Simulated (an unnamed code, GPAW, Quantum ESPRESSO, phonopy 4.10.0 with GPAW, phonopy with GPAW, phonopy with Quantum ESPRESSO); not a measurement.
# SiTe (F-43m): what a setting does to phonons from forces, part 2 of 2

Aim: how the phonons of SiTe (F-43m) from displaced cells move with one setting.

Quantum ESPRESSO 7.5; DFT PBE, plane waves, GBRV ultrasoft pseudopotentials (first level; the others are named where they enter).

So far, highest optical zone-centre mode (no LO-TO term) (cm⁻¹): step 5 (force constants by phonopy, Quantum ESPRESSO PBE (own cell)) 179; step 7 (force constants by phonopy, cutoff 800 eV, PBE, phonopy 4.10.0 with GPAW) 177; step 10 (from forces to phonons, cutoff 200 eV, PBE, phonopy 4.10.0 with GPAW) 178; step 13 (from forces to phonons, cutoff 300 eV, PBE, phonopy 4.10.0 with GPAW) 177; step 16 (from forces to phonons, cutoff 400 eV, PBE, phonopy 4.10.0 with GPAW) 177.

The structure was built from a prototype and need not be the compound's stable phase.

**17. Side by side: Quantum ESPRESSO PBE GBRV ultrasoft 40 (own cell) and GPAW PBE 400 (continued)**

Mode numbers are those of the first run; the acoustic modes at Γ are left out. Frequencies side by side, by row:

```
q (reciprocal lattice)  mode  Quantum ESPRESSO PBE GBRV ultrasoft 40 (own cell) (cm⁻¹)  GPAW PBE 400 (cm⁻¹)
                 0 0 0     4                                                     179.3                176.9
                 0 0 0     5                                                     179.3                176.9
                 0 0 0     6                                                     179.3                176.9
```

The largest difference on the solved modes is 2.4 cm⁻¹, 1.3 % of the first level's highest frequency.

**18. Displaced cells, cutoff 550 eV**

Contents of forces.py:

```python
import os
import numpy as np
from ase.io import read, write
from gpaw import GPAW, PW, FermiDirac
from glob import glob
from ase.parallel import parprint, world

def calculator(label):
    return GPAW(mode=PW(550), xc='PBE', kpts={'size': (12, 12, 12), 'gamma': True}, occupations=FermiDirac(0.1),
                convergence={'forces': 1e-4, 'density': 1e-7}, maxiter=200, txt=label + '.txt')

forces = []
for name in sorted(glob('POSCAR-*')):
    atoms = read(name, format='vasp')
    atoms.calc = calculator(name.replace('POSCAR', 'disp'))
    forces.append(atoms.get_forces())
    parprint(name, 'energy', round(atoms.get_potential_energy(), 6), 'eV  largest force', round(float(abs(forces[-1]).max()), 5), 'eV/A', flush=True)
if world.rank == 0:
    np.save('forces.npy', np.array(forces))
```

Contents of POSCAR:

```
Si Te
 1.0000000000000000
     0.0000000000000000    3.2767311000000001    3.2767311000000006
     3.2767310999999992    0.0000000000000000    3.2767311000000006
     3.2767310999999997    3.2767311000000006    0.0000000000000000
 Si  Te 
   1   1
Direct
  0.0000000000000000 -0.0000000000000000  0.0000000000000000
  0.7500000000000001  0.7499999999999998  0.7500000000000000
```

Contents of displace.py:

```python
import phonopy
from phonopy.interface.calculator import read_crystal_structure, write_supercells_with_displacements

cell, info = read_crystal_structure('POSCAR', interface_mode='vasp')
ph = phonopy.Phonopy(cell, supercell_matrix=[1, 1, 1], primitive_matrix='P')
ph.generate_displacements(distance=0.02)
write_supercells_with_displacements('vasp', ph.supercell, ph.supercells_with_displacements)
ph.save('phonopy_disp.yaml')
print(len(ph.supercells_with_displacements), 'displaced supercells of', len(ph.supercell), 'atoms')
```

The run is started by

```console
$ python displace.py
$ mpirun -n 2 gpaw python forces.py
```

The largest force component is 0.037 eV/Å.

**19. From forces to phonons, cutoff 550 eV**

Contents of phonons.py:

```python
import numpy as np
import phonopy

ph = phonopy.load('phonopy_disp.yaml', produce_fc=False, is_nac=False)
f = np.load('forces.npy')
ph.forces = f - f.mean(axis=1, keepdims=True)
ph.produce_force_constants()
ph.symmetrize_force_constants()
ph.run_qpoints([[0, 0, 0]])
print('THz', np.round(ph.qpoints.frequencies[0], 3))
ph.set_irreps([0, 0, 0], degeneracy_tolerance=0.05)
ph.show_irreps()
```

The run is started by

```console
$ python phonons.py
```

The highest optical mode goes from 179.3 cm⁻¹ in the first run to 176.9 cm⁻¹ in the same cell.

**20. The two compared: Quantum ESPRESSO PBE GBRV ultrasoft 40 (own cell) and GPAW PBE 550**

Mode numbers are those of the first run; the acoustic modes at Γ are left out. Frequencies side by side, by row:

```
q (reciprocal lattice)  mode  Quantum ESPRESSO PBE GBRV ultrasoft 40 (own cell) (cm⁻¹)  GPAW PBE 550 (cm⁻¹)
                 0 0 0     4                                                     179.3                176.9
                 0 0 0     5                                                     179.3                176.9
                 0 0 0     6                                                     179.3                176.9
```

The largest difference on the solved modes is 2.4 cm⁻¹, 1.3 % of the first level's highest frequency.

**21. All levels side by side**

Results are set side by side.

Optical modes at the zone centre, no LO-TO term. Levels:

```
                                            level  volume (Å³/atom)  highest (cm⁻¹)  median (cm⁻¹)  lowest optical (cm⁻¹)  imaginary modes
Quantum ESPRESSO PBE GBRV ultrasoft 40 (own cell)             35.18           179.3          179.3                  179.3                0
                                     GPAW PBE 800             35.18           176.9          176.9                  176.9                0
                                     GPAW PBE 200             35.18           178.2          178.2                  178.2                0
                                     GPAW PBE 300             35.18             177            177                    177                0
                                     GPAW PBE 400             35.18           176.9          176.9                  176.9                0
                                     GPAW PBE 550             35.18           176.9          176.9                  176.9                0
```

The highest mode spans 176.9 to 179.3 cm⁻¹ over the rows.

**22. Results**

```json
{
  "space group after relaxation": "F-43m",
  "highest and lowest optical mode, Quantum ESPRESSO PBE GBRV ultrasoft 40 (own cell)": "179 and 179 cm⁻¹",
  "highest and lowest optical mode, GPAW PBE 800": "177 and 177 cm⁻¹",
  "highest and lowest optical mode, GPAW PBE 200": "178 and 178 cm⁻¹",
  "highest and lowest optical mode, GPAW PBE 300": "177 and 177 cm⁻¹",
  "highest and lowest optical mode, GPAW PBE 400": "177 and 177 cm⁻¹",
  "highest and lowest optical mode, GPAW PBE 550": "177 and 177 cm⁻¹",
  "highest optical zone-centre mode (no LO-TO term) (first level)": "179.3 cm⁻¹"
}
```

What this shows: Beside GPAW PBE 800, GPAW PBE 200, GPAW PBE 300, GPAW PBE 400 and GPAW PBE 550 hold all modes within the tolerance of 2 cm⁻¹, so every setting tried is enough at that level. Against the plane-wave reference GPAW PBE 800 misses by 1.3 % of its highest frequency (root mean square), an offset that the series doesn't resolve (program, basis, potentials); GPAW PBE 200 comes nearer, at 0.64 %. With Quantum ESPRESSO PBE the optical modes of SiTe at the zone centre lie at 179 cm⁻¹, so it is stable at Γ. No row of the table has an imaginary mode at the zone centre; other wavevectors were not solved. All members share one cell. These are harmonic frequencies at zero temperature: anharmonic shifts and linewidths and thermal expansion are left out. Spin-orbit coupling is left out, which can matter for the heavy elements here. The functional closes or nearly closes the gap here, so the crystal was run with smearing as for a metal, whatever it is in nature. The structure is a hypothetical one, built on a prototype. The electrons are smeared by 0.1 eV in the forces, which acts like an electron temperature; in a metal or semimetal, modes can move by several per cent with it and with the k mesh.

[Host names and launcher messages were left out of these logs when they were recorded.]

[Logs are printed without paths, hosts, clocks, repeated set-up lines and the standing remarks that a program may print on its own settings, such as how far it seeks lower states.]

[Hosts, paths, dates, database ids (printed as entryN), source tags and the programs' standing remarks are cut or masked in the printed files.]
